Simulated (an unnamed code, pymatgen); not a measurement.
# What does YCu₂Pb₂ look like in a diffractometer?

Space group I4/mmm (no. 139), a = 4.3656 Å, c = 11.9441 Å.

| site | atom | x | y | z |
| --- | --- | --- | --- | --- |
| 4e | Pb | 0 | 0 | 0.3766 |
| 2a | Y | 0 | 0 | 0 |
| 4d | Cu | 1/2 | 0 | 1/4 |

A made-up structure: cell and coordinates come from a PBE relaxation of a made-up starting structure.

Give the powder pattern for neutrons of λ = 1.909 Å, 2θ from 5° to 90° (lines of intensity 1 or more; isotropic B of 0.74 Å² (Pb), 1 Å² (Y) and 1.25 Å² (Cu)).

```csv
2θ (°),d (Å),I,hkl
18.394,5.9720,11.2,002
26.922,4.1003,13.1,101
36.022,3.0870,14.5,110
37.867,2.9417,88.0,103
40.738,2.7423,97.8,112
51.861,2.1828,100.0,200
52.812,2.1462,77.0,114
54.191,2.0956,50.2,105
55.494,2.0502,5.0,202
57.304,1.9907,1.8,006
59.390,1.9268,6.2,211
65.593,1.7622,1.0,204
65.982,1.7530,64.5,213
69.575,1.6730,31.7,116
73.827,1.5892,1.5,107
76.399,1.5435,51.7,220
78.308,1.5117,54.9,215
79.394,1.4944,2.6,222
79.481,1.4930,24.3,008
80.923,1.4709,3.8,206
82.717,1.4445,1.9,301
87.482,1.3805,7.2,310
88.591,1.3668,21.1,303
```

The strongest lines are 200 at 51.86°, 112 at 40.74° and 103 at 37.87°. These are simulated lines (pymatgen; kinematic powder neutron diffraction, constant wavelength, bound coherent scattering lengths of natural elements, Lorentz factor 1/(sin² θ cos θ), nuclear scattering alone).

Intensity goes as |F|² × multiplicity × Lorentz factor, with F = Σ b exp(−B s²) × Σ exp 2πi(hx + ky + lz) over the elements, s = sin θ/λ (b in fm):

| hkl | s (Å⁻¹) | Pb: b·T × phase sum | Y: b·T × phase sum | Cu: b·T × phase sum | abs F | m | L | I |
| --- | --- | --- | --- | --- | --- | --- | --- | --- |
| 200 | 0.229 | 9.05 × (4.00) | 7.35 × (2.00) | 7.23 × (4.00) | 79.8 | 4 | 5.8 | 100.0 |
| 002 | 0.084 | 9.36 × (0.08) | 7.70 × (2.00) | 7.65 × (-4.00) | 14.4 | 2 | 39.7 | 11.2 |
| 114 | 0.233 | 9.03 × (-4.00) | 7.34 × (2.00) | 7.21 × (-4.00) | 50.3 | 8 | 5.6 | 77.0 |

For 200, |F| is 100 % of what all atoms in phase would give; for 002 it is 17 %.

Run times and hardware (YCu2Pb2), all on 4 threads of Arm Neoverse V2, shared host:

| program | run | level | atoms | k-mesh | cutoff | wall time |
| --- | --- | --- | --- | --- | --- | --- |
| pymatgen | neutron powder pattern | – | – | – | – | 1.2 s |
| unnamed code | cell relaxation | PBE, spin-polarised | 5 | 9×9×9 | 420 eV | 73 s |

[Logs are printed without paths, hosts, clocks, repeated set-up lines and the standing remarks that a program may print on its own settings, such as how far it seeks lower states.]

[A formula made up here can match a known compound.]
